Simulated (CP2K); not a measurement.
# Near-edge X-ray absorption of protonated formaldehyde by TDDFT, part 2 of 2

Aim: the absorption lines of gas-phase protonated formaldehyde (C K and O K edges), atom by atom, and how they depend on functional, basis and the core-level correction.

CP2K 2026.2; core excitations of protonated formaldehyde by linear-response TDDFT with core-valence separation.

So far. Step 2 (Geometry): The optimisation converged. Bond lengths (Å): C1–O2 1.261, C–H 1.097 to 1.099, O–H 0.994. Step 4 (GW2X correction, C K edge): Against PBEh(45%) in aug-cc-pVTZ, the leading line moves by +6.78 eV, to 287.20 eV.

### 6. GW2X correction, O K edge

Level of this step: core excitations by linear-response TDDFT with core-valence separation, all-electron GAPW, PBEh(45%), GW2X correction of the core level (CP2K).

Changed: GW2X switched on. The orbitals of the earlier run with this functional and basis are copied in, so most of the SCF is skipped.

run.inp reads:

```
&GLOBAL
  PROJECT mol
  RUN_TYPE ENERGY
  PRINT_LEVEL LOW
  PREFERRED_DIAG_LIBRARY SCALAPACK
&END GLOBAL
&FORCE_EVAL
  &DFT
    BASIS_SET_FILE_NAME EMSL_BASIS_SETS
    POTENTIAL_FILE_NAME POTENTIAL
    AUTO_BASIS RI_XAS MEDIUM
    CHARGE 1
    &MGRID
      CUTOFF 300
      REL_CUTOFF 50
      NGRIDS 5
    &END MGRID
    &QS
      METHOD GAPW
    &END QS
    &POISSON
      PERIODIC NONE
      PSOLVER WAVELET
    &END POISSON
    &SCF
      SCF_GUESS RESTART
      EPS_SCF 1.0E-07
      MAX_SCF 60
    &END SCF
    &XC
      &XC_FUNCTIONAL
        &HYB_GGA_XC_PBEH
          _BETA 0.45
        &END HYB_GGA_XC_PBEH
      &END XC_FUNCTIONAL
      &HF
        FRACTION 0.45
        &MEMORY
          MAX_MEMORY 3600
        &END MEMORY
      &END HF
    &END XC
    &XAS_TDP
      &DONOR_STATES
        DEFINE_EXCITED BY_INDEX
        ATOM_LIST 2
        STATE_TYPES 1s
        N_SEARCH 2
        LOCALIZE
      &END DONOR_STATES
      TAMM_DANCOFF T
      N_EXCITED 30
      GRID O 150 200
      &KERNEL
        RI_REGION 3
        &XC_FUNCTIONAL
          &HYB_GGA_XC_PBEH
            _BETA 0.45
          &END HYB_GGA_XC_PBEH
        &END XC_FUNCTIONAL
        &EXACT_EXCHANGE
          FRACTION 0.45
        &END EXACT_EXCHANGE
      &END KERNEL
      &GW2X
      &END GW2X
    &END XAS_TDP
    &LOCALIZE
    &END LOCALIZE
  &END DFT
  &SUBSYS
    &CELL
      ABC 11 11 11
      PERIODIC NONE
    &END CELL
    &TOPOLOGY
      &CENTER_COORDINATES
      &END CENTER_COORDINATES
    &END TOPOLOGY
    &COORD
      C    -0.415287   -0.015207    0.005072
      O     0.755134   -0.484423    0.006067
      H    -1.220687   -0.759820    0.041498
      H    -0.602227    1.067667   -0.028927
      H     1.483067    0.191783   -0.023710
    &END COORD
    &KIND C
      BASIS_SET aug-cc-pVTZ
      POTENTIAL ALL
    &END KIND
    &KIND O
      BASIS_SET aug-cc-pVTZ
      POTENTIAL ALL
    &END KIND
    &KIND H
      BASIS_SET aug-cc-pVTZ
      POTENTIAL ALL
    &END KIND
  &END SUBSYS
&END FORCE_EVAL
```

Launch:

```bash
$ OMP_NUM_THREADS=2 cp2k.psmp -i run.inp -o run.out
```

Numbers of over 12 decimals in the logs are rounded to 6 here.

The log of the run:

```text
 [... SCF ...]
 Total energy:                                              -114.704353
 [...]
  # Start of calculations for donor state of type 1s for atom   2 of kind O
    The following localized MO(s) have been associated with the donor state(s)
    based on the overlap with the components of a minimal STO basis:
                                             Spin   MO index     overlap(sum)
                                                1          1          0.99902
[...]
4                        0.000029
      Final GW2X shift for this donor MO (eV):   4.078178
    Calculations done:
    First singlet XAS excitation energy (eV):                532.244482
    Ionization potentials for XPS (GW2X):                    547.657792
  !===========================================================================!
  !     End of TDDFPT driven X-rays absorption spectroscopy calculations      !
  !===========================================================================!
 ENERGY| Total FORCE_EVAL ( QS ) energy [hartree]           -114.200695
```

The job ended after 17 s (2 threads of Arm Neoverse V1, shared host; peak memory 1.6 GiB; 28 s of CPU time).

The closing ENERGY line (-114.201 Ha) differs from the SCF total energy (-114.704 Ha); it is printed after the GW2X step and isn't used here.

Against PBEh(45%) in aug-cc-pVTZ, the leading line moves by +4.07 eV, to 532.24 eV.

```
atom  GW2X shift (eV)  core ionisation energy (eV)  leading line (eV)  term value (eV)
  O2             4.08                       547.66             532.24            15.42
```

### 7. Another functional, O K edge

Changed: functional from PBEh(45%) to PBE0.

run.inp reads:

```
&GLOBAL
  PROJECT mol
  RUN_TYPE ENERGY
  PRINT_LEVEL LOW
  PREFERRED_DIAG_LIBRARY SCALAPACK
&END GLOBAL
&FORCE_EVAL
  &DFT
    BASIS_SET_FILE_NAME EMSL_BASIS_SETS
    POTENTIAL_FILE_NAME POTENTIAL
    AUTO_BASIS RI_XAS MEDIUM
    CHARGE 1
    &MGRID
      CUTOFF 300
      REL_CUTOFF 50
      NGRIDS 5
    &END MGRID
    &QS
      METHOD GAPW
    &END QS
    &POISSON
      PERIODIC NONE
      PSOLVER WAVELET
    &END POISSON
    &SCF
      SCF_GUESS ATOMIC
      EPS_SCF 1.0E-07
      MAX_SCF 60
    &END SCF
    &XC
      &XC_FUNCTIONAL
        &HYB_GGA_XC_PBEH
        &END HYB_GGA_XC_PBEH
      &END XC_FUNCTIONAL
      &HF
        FRACTION 0.25
        &MEMORY
          MAX_MEMORY 3600
        &END MEMORY
      &END HF
    &END XC
    &XAS_TDP
      &DONOR_STATES
        DEFINE_EXCITED BY_INDEX
        ATOM_LIST 2
        STATE_TYPES 1s
        N_SEARCH 2
        LOCALIZE
      &END DONOR_STATES
      TAMM_DANCOFF T
      N_EXCITED 30
      GRID O 150 200
      &KERNEL
        RI_REGION 3
        &XC_FUNCTIONAL
          &HYB_GGA_XC_PBEH
          &END HYB_GGA_XC_PBEH
        &END XC_FUNCTIONAL
        &EXACT_EXCHANGE
          FRACTION 0.25
        &END EXACT_EXCHANGE
      &END KERNEL
    &END XAS_TDP
    &LOCALIZE
    &END LOCALIZE
  &END DFT
  &SUBSYS
    &CELL
      ABC 11 11 11
      PERIODIC NONE
    &END CELL
    &TOPOLOGY
      &CENTER_COORDINATES
      &END CENTER_COORDINATES
    &END TOPOLOGY
    &COORD
      C    -0.415287   -0.015207    0.005072
      O     0.755134   -0.484423    0.006067
      H    -1.220687   -0.759820    0.041498
      H    -0.602227    1.067667   -0.028927
      H     1.483067    0.191783   -0.023710
    &END COORD
    &KIND C
      BASIS_SET aug-cc-pVTZ
      POTENTIAL ALL
    &END KIND
    &KIND O
      BASIS_SET aug-cc-pVTZ
      POTENTIAL ALL
    &END KIND
    &KIND H
      BASIS_SET aug-cc-pVTZ
      POTENTIAL ALL
    &END KIND
  &END SUBSYS
&END FORCE_EVAL
```

The log of the run:

```text
 [... SCF ...]
 Total energy:                                              -114.699742
 [...]
  # Start of calculations for donor state of type 1s for atom   2 of kind O
    The following localized MO(s) have been associated with the donor state(s)
    based on the overlap with the components of a minimal STO basis:
                                             Spin   MO index     overlap(sum)
                                                1          1          0.99927
    The next best overlap for spin 1 is 0.00000 for MO with index    1
    Mulliken population analysis retricted to the associated MO(s) yields:
                                                  Spin  MO index     charge
                                                     1         1      1.000
    Calculations done:
    First singlet XAS excitation energy (eV):                520.224486
  !===========================================================================!
  !     End of TDDFPT driven X-rays absorption spectroscopy calculations      !
  !===========================================================================!
 ENERGY| Total FORCE_EVAL ( QS ) energy [hartree]           -114.699742
```

Elapsed: 38 s, on 2 threads; peak memory 1.6 GiB.

Against PBEh(45%) in aug-cc-pVTZ, the leading line moves by -7.95 eV, to 520.22 eV; the strength of O2's goes from 0.0364 to 0.0314. The next line of O2 over the strength cut lies 5.11 eV higher, against 5.28.

### 8. Another functional, C K edge

Changed: functional from PBEh(45%) to PBE0. The orbitals of the earlier run with this functional and basis are copied in, so most of the SCF is skipped.

run.inp reads:

```
&GLOBAL
  PROJECT mol
  RUN_TYPE ENERGY
  PRINT_LEVEL LOW
  PREFERRED_DIAG_LIBRARY SCALAPACK
&END GLOBAL
&FORCE_EVAL
  &DFT
    BASIS_SET_FILE_NAME EMSL_BASIS_SETS
    POTENTIAL_FILE_NAME POTENTIAL
    AUTO_BASIS RI_XAS MEDIUM
    CHARGE 1
    &MGRID
      CUTOFF 300
      REL_CUTOFF 50
      NGRIDS 5
    &END MGRID
    &QS
      METHOD GAPW
    &END QS
    &POISSON
      PERIODIC NONE
      PSOLVER WAVELET
    &END POISSON
    &SCF
      SCF_GUESS RESTART
      EPS_SCF 1.0E-07
      MAX_SCF 60
    &END SCF
    &XC
      &XC_FUNCTIONAL
        &HYB_GGA_XC_PBEH
        &END HYB_GGA_XC_PBEH
      &END XC_FUNCTIONAL
      &HF
        FRACTION 0.25
        &MEMORY
          MAX_MEMORY 3600
        &END MEMORY
      &END HF
    &END XC
    &XAS_TDP
      &DONOR_STATES
        DEFINE_EXCITED BY_INDEX
        ATOM_LIST 1
        STATE_TYPES 1s
        N_SEARCH 2
        LOCALIZE
      &END DONOR_STATES
      TAMM_DANCOFF T
      N_EXCITED 30
      GRID C 150 200
      &KERNEL
        RI_REGION 3
        &XC_FUNCTIONAL
          &HYB_GGA_XC_PBEH
          &END HYB_GGA_XC_PBEH
        &END XC_FUNCTIONAL
        &EXACT_EXCHANGE
          FRACTION 0.25
        &END EXACT_EXCHANGE
      &END KERNEL
    &END XAS_TDP
    &LOCALIZE
    &END LOCALIZE
  &END DFT
  &SUBSYS
    &CELL
      ABC 11 11 11
      PERIODIC NONE
    &END CELL
    &TOPOLOGY
      &CENTER_COORDINATES
      &END CENTER_COORDINATES
    &END TOPOLOGY
    &COORD
      C    -0.415287   -0.015207    0.005072
      O     0.755134   -0.484423    0.006067
      H    -1.220687   -0.759820    0.041498
      H    -0.602227    1.067667   -0.028927
      H     1.483067    0.191783   -0.023710
    &END COORD
    &KIND C
      BASIS_SET aug-cc-pVTZ
      POTENTIAL ALL
    &END KIND
    &KIND O
      BASIS_SET aug-cc-pVTZ
      POTENTIAL ALL
    &END KIND
    &KIND H
      BASIS_SET aug-cc-pVTZ
      POTENTIAL ALL
    &END KIND
  &END SUBSYS
&END FORCE_EVAL
```

The log of the run:

```text
 [... SCF ...]
 Total energy:                                              -114.699742
 [...]
  # Start of calculations for donor state of type 1s for atom   1 of kind C
    The following localized MO(s) have been associated with the donor state(s)
    based on the overlap with the components of a minimal STO basis:
                                             Spin   MO index     overlap(sum)
                                                1          2          1.00944
    The next best overlap for spin 1 is 0.00000 for MO with index    1
    Mulliken population analysis retricted to the associated MO(s) yields:
                                                  Spin  MO index     charge
                                                     1         2      1.011
    Calculations done:
    First singlet XAS excitation energy (eV):                275.801346
  !===========================================================================!
  !     End of TDDFPT driven X-rays absorption spectroscopy calculations      !
  !===========================================================================!
 ENERGY| Total FORCE_EVAL ( QS ) energy [hartree]           -114.699742
```

Wall time 16 s (2 threads); peak memory 1.6 GiB; 26 s of CPU time.

Against PBEh(45%) in aug-cc-pVTZ, the leading line moves by -4.62 eV, to 275.80 eV; the strength of C1's goes from 0.0880 to 0.0745. The next line of C1 over the strength cut lies 6.34 eV higher, against 8.14.

### 9. GW2X on another functional, O K edge

Changed: functional from PBEh(45%) to PBE0 and GW2X switched on. The orbitals of the earlier run with this functional and basis are copied in, so most of the SCF is skipped.

run.inp reads:

```
&GLOBAL
  PROJECT mol
  RUN_TYPE ENERGY
  PRINT_LEVEL LOW
  PREFERRED_DIAG_LIBRARY SCALAPACK
&END GLOBAL
&FORCE_EVAL
  &DFT
    BASIS_SET_FILE_NAME EMSL_BASIS_SETS
    POTENTIAL_FILE_NAME POTENTIAL
    AUTO_BASIS RI_XAS MEDIUM
    CHARGE 1
    &MGRID
      CUTOFF 300
      REL_CUTOFF 50
      NGRIDS 5
    &END MGRID
    &QS
      METHOD GAPW
    &END QS
    &POISSON
      PERIODIC NONE
      PSOLVER WAVELET
    &END POISSON
    &SCF
      SCF_GUESS RESTART
      EPS_SCF 1.0E-07
      MAX_SCF 60
    &END SCF
    &XC
      &XC_FUNCTIONAL
        &HYB_GGA_XC_PBEH
        &END HYB_GGA_XC_PBEH
      &END XC_FUNCTIONAL
      &HF
        FRACTION 0.25
        &MEMORY
          MAX_MEMORY 3600
        &END MEMORY
      &END HF
    &END XC
    &XAS_TDP
      &DONOR_STATES
        DEFINE_EXCITED BY_INDEX
        ATOM_LIST 2
        STATE_TYPES 1s
        N_SEARCH 2
        LOCALIZE
      &END DONOR_STATES
      TAMM_DANCOFF T
      N_EXCITED 30
      GRID O 150 200
      &KERNEL
        RI_REGION 3
        &XC_FUNCTIONAL
          &HYB_GGA_XC_PBEH
          &END HYB_GGA_XC_PBEH
        &END XC_FUNCTIONAL
        &EXACT_EXCHANGE
          FRACTION 0.25
        &END EXACT_EXCHANGE
      &END KERNEL
      &GW2X
      &END GW2X
    &END XAS_TDP
    &LOCALIZE
    &END LOCALIZE
  &END DFT
  &SUBSYS
    &CELL
      ABC 11 11 11
      PERIODIC NONE
    &END CELL
    &TOPOLOGY
      &CENTER_COORDINATES
      &END CENTER_COORDINATES
    &END TOPOLOGY
    &COORD
      C    -0.415287   -0.015207    0.005072
      O     0.755134   -0.484423    0.006067
      H    -1.220687   -0.759820    0.041498
      H    -0.602227    1.067667   -0.028927
      H     1.483067    0.191783   -0.023710
    &END COORD
    &KIND C
      BASIS_SET aug-cc-pVTZ
      POTENTIAL ALL
    &END KIND
    &KIND O
      BASIS_SET aug-cc-pVTZ
      POTENTIAL ALL
    &END KIND
    &KIND H
      BASIS_SET aug-cc-pVTZ
      POTENTIAL ALL
    &END KIND
  &END SUBSYS
&END FORCE_EVAL
```

The log of the run:

```text
 [... SCF ...]
 Total energy:                                              -114.699742
 [...]
  # Start of calculations for donor state of type 1s for atom   2 of kind O
    The following localized MO(s) have been associated with the donor state(s)
    based on the overlap with the components of a minimal STO basis:
                                             Spin   MO index     overlap(sum)
                                                1          1          0.99927
[...]
4                        0.000033
      Final GW2X shift for this donor MO (eV):  13.818755
    Calculations done:
    First singlet XAS excitation energy (eV):                534.043236
    Ionization potentials for XPS (GW2X):                    547.518279
  !===========================================================================!
  !     End of TDDFPT driven X-rays absorption spectroscopy calculations      !
  !===========================================================================!
 ENERGY| Total FORCE_EVAL ( QS ) energy [hartree]           -114.194581
```

Wall time 17 s (2 threads); peak memory 1.7 GiB.

The closing ENERGY line (-114.195 Ha) differs from the SCF total energy (-114.700 Ha); it is printed after the GW2X step and isn't used here.

Against PBEh(45%) in aug-cc-pVTZ, the leading line moves by +5.87 eV, to 534.04 eV. The next line of O2 over the strength cut lies 5.10 eV higher, against 5.28.

```csv
atom,GW2X shift (eV),core ionisation energy (eV),leading line (eV),term value (eV)
O2,13.82,547.52,534.04,13.48
```

### 10. Another basis, C K edge

Changed: basis from aug-cc-pVTZ to pc-1.

run.inp reads:

```
&GLOBAL
  PROJECT mol
  RUN_TYPE ENERGY
  PRINT_LEVEL LOW
  PREFERRED_DIAG_LIBRARY SCALAPACK
&END GLOBAL
&FORCE_EVAL
  &DFT
    BASIS_SET_FILE_NAME EMSL_BASIS_SETS
    POTENTIAL_FILE_NAME POTENTIAL
    AUTO_BASIS RI_XAS MEDIUM
    CHARGE 1
    &MGRID
      CUTOFF 300
      REL_CUTOFF 50
      NGRIDS 5
    &END MGRID
    &QS
      METHOD GAPW
    &END QS
    &POISSON
      PERIODIC NONE
      PSOLVER WAVELET
    &END POISSON
    &SCF
      SCF_GUESS ATOMIC
      EPS_SCF 1.0E-07
      MAX_SCF 60
    &END SCF
    &XC
      &XC_FUNCTIONAL
        &HYB_GGA_XC_PBEH
          _BETA 0.45
        &END HYB_GGA_XC_PBEH
      &END XC_FUNCTIONAL
      &HF
        FRACTION 0.45
        &MEMORY
          MAX_MEMORY 3600
        &END MEMORY
      &END HF
    &END XC
    &XAS_TDP
      &DONOR_STATES
        DEFINE_EXCITED BY_INDEX
        ATOM_LIST 1
        STATE_TYPES 1s
        N_SEARCH 2
        LOCALIZE
      &END DONOR_STATES
      TAMM_DANCOFF T
      N_EXCITED 30
      GRID C 150 200
      &KERNEL
        RI_REGION 3
        &XC_FUNCTIONAL
          &HYB_GGA_XC_PBEH
            _BETA 0.45
          &END HYB_GGA_XC_PBEH
        &END XC_FUNCTIONAL
        &EXACT_EXCHANGE
          FRACTION 0.45
        &END EXACT_EXCHANGE
      &END KERNEL
    &END XAS_TDP
    &LOCALIZE
    &END LOCALIZE
  &END DFT
  &SUBSYS
    &CELL
      ABC 11 11 11
      PERIODIC NONE
    &END CELL
    &TOPOLOGY
      &CENTER_COORDINATES
      &END CENTER_COORDINATES
    &END TOPOLOGY
    &COORD
      C    -0.415287   -0.015207    0.005072
      O     0.755134   -0.484423    0.006067
      H    -1.220687   -0.759820    0.041498
      H    -0.602227    1.067667   -0.028927
      H     1.483067    0.191783   -0.023710
    &END COORD
    &KIND C
      BASIS_SET pc-1
      POTENTIAL ALL
    &END KIND
    &KIND O
      BASIS_SET pc-1
      POTENTIAL ALL
    &END KIND
    &KIND H
      BASIS_SET pc-1
      POTENTIAL ALL
    &END KIND
  &END SUBSYS
&END FORCE_EVAL
```

The log of the run:

```text
 [... SCF ...]
 Total energy:                                              -114.631878
 [...]
  # Start of calculations for donor state of type 1s for atom   1 of kind C
    The following localized MO(s) have been associated with the donor state(s)
    based on the overlap with the components of a minimal STO basis:
                                             Spin   MO index     overlap(sum)
                                                1          2          0.99965
    The next best overlap for spin 1 is 0.00000 for MO with index    1
    Mulliken population analysis retricted to the associated MO(s) yields:
                                                  Spin  MO index     charge
                                                     1         2      1.000
    Calculations done:
    First singlet XAS excitation energy (eV):                280.436910
  !===========================================================================!
  !     End of TDDFPT driven X-rays absorption spectroscopy calculations      !
  !===========================================================================!
 ENERGY| Total FORCE_EVAL ( QS ) energy [hartree]           -114.631878
```

The job ended after 16 s (2 threads; peak memory 0.98 GiB).

Against PBEh(45%) in aug-cc-pVTZ, the leading line moves by +0.02 eV, to 280.44 eV. The next line of C1 over the strength cut lies 8.45 eV higher, against 8.14.

| atom | energy (eV) | states | strength, one atom |
| --- | --- | --- | --- |
| C1 (bonded to O and 2 H) | 280.44 | 1 | 0.0915 |
|  | 288.89 | 1 | 0.0233 |
|  | 290.20 | 1 | 0.0164 |
|  | 290.46 | 1 | 0.0358 |

### 11. The C K edge level by level

```csv
level,exact exchange (%),C1 (eV)
PBE0,25,275.80
PBEh(45%),45,280.42
PBEh(45%) + GW2X,45,287.20
```

Leading lines.

### 12. The O K edge level by level

```csv
level,exact exchange (%),O2 (eV)
PBE0,25,520.22
PBEh(45%),45,528.17
PBE0 + GW2X,25,534.04
PBEh(45%) + GW2X,45,532.24
```

Leading lines.

### 13. Summary of results

| Property | Result |
| --- | --- |
| C 1s ionisation energy, PBEh(45%) + GW2X | C1 304.37 eV |
| O 1s ionisation energy, PBEh(45%) + GW2X | O2 547.66 eV |
| C K edge, leading lines, PBEh(45%) + GW2X | C1 287.20 eV |
| O K edge, leading lines, PBEh(45%) + GW2X | O2 532.24 eV |

What this shows: At the C K edge the leading line of C1 moves from 275.8 eV (PBE0) to 280.4 eV (PBEh(45%)); with GW2X it lies at 287.2 eV (PBEh(45%)). With GW2X the ionisation energy of O2 follows the functional less (547.52 and 547.66 eV) than the term value does (13.48 and 15.42 eV). At the O K edge the leading line of O2 moves from 520.2 eV (PBE0) to 528.2 eV (PBEh(45%)); with GW2X it lies at 534.0 eV (PBE0) and 532.2 eV (PBEh(45%)). Lines are vertical, at one geometry, with no vibrational structure. GW2X ionisation energies and lines can be off by 1 to 2 eV either way, and a good line position may hide errors that cancel. These values hold no scalar relativity, about 0.1 eV for C 1s. Rydberg lines, and the discretised continuum above threshold, depend on the basis and the box. The ion (charge +1) is isolated, with no counter-ion or solvent.

[Banner, clock and machine lines of the logs are left out without a mark of their own.]

[Logs are printed without paths, hosts, clocks, repeated set-up lines and the standing remarks that a program may print on its own settings, such as how far it seeks lower states.]

[Hosts, paths, dates, database ids (printed as entryN), source tags and the programs' standing remarks are cut or masked in the printed files.]
